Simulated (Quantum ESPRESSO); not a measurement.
# Energy and gap at +3 % biaxial strain: honeycomb GaAs, 1 layer

Method. Quantum ESPRESSO 7.5 driven by ASE, PBE, GBRV ultrasoft, ESM (bc1); atomic heights clamped; cell area 14.180 Å² at zero strain.

```
strain (%)  energy (meV a cell)  gap on the mesh (eV)
        −3                68.82                 1.689
      −1.5                17.26                 1.396
         0                 0.00                 1.096
      +1.5                11.91                 0.823
```

One more run was made and is withheld. What are energy and gap at +3 %, and how stiff is the sheet?

By hand: About zero, E'' = (17.26 + 11.91 − 2 × 0.00)/1.5² = 12.96 meV per %² and E' = (11.91 − 17.26)/3 = −1.78 meV per %. With E = A K ε², where K = (C11 + C22)/2 + C12 (C11 + C12 for a hexagonal sheet), K = 12.96 × 10/(2 × 14.180) × 16.02 = 73 N/m. The parabola gives E(+3 %) = 0.00 + 3 × (−1.78) + 4.5 × 12.96 = 53.0 meV. Continuing the last slope, the gap is 2 × 0.823 − 1.096 = 0.550 eV.

**The withheld run.** E = 48.6 meV and the gap 0.578 eV. The parabola misses by +4.4 meV, too high, since bonds soften under tension. The gap's line misses by −0.028 eV.

Caveats: Clamped heights stiffen sheets with several planes. Semilocal gap, no spin-orbit coupling.

Run time: 3.2 min on 2 MPI ranks of Intel Xeon 6975P-C (Granite Rapids), shared host (Quantum ESPRESSO, whole script of 5 runs, PBE, GaAs, k-mesh 12×12×1, cutoff 40 Ry).

[Logs are printed without paths, hosts, clocks, repeated set-up lines and the standing remarks that a program may print on its own settings, such as how far it seeks lower states.]
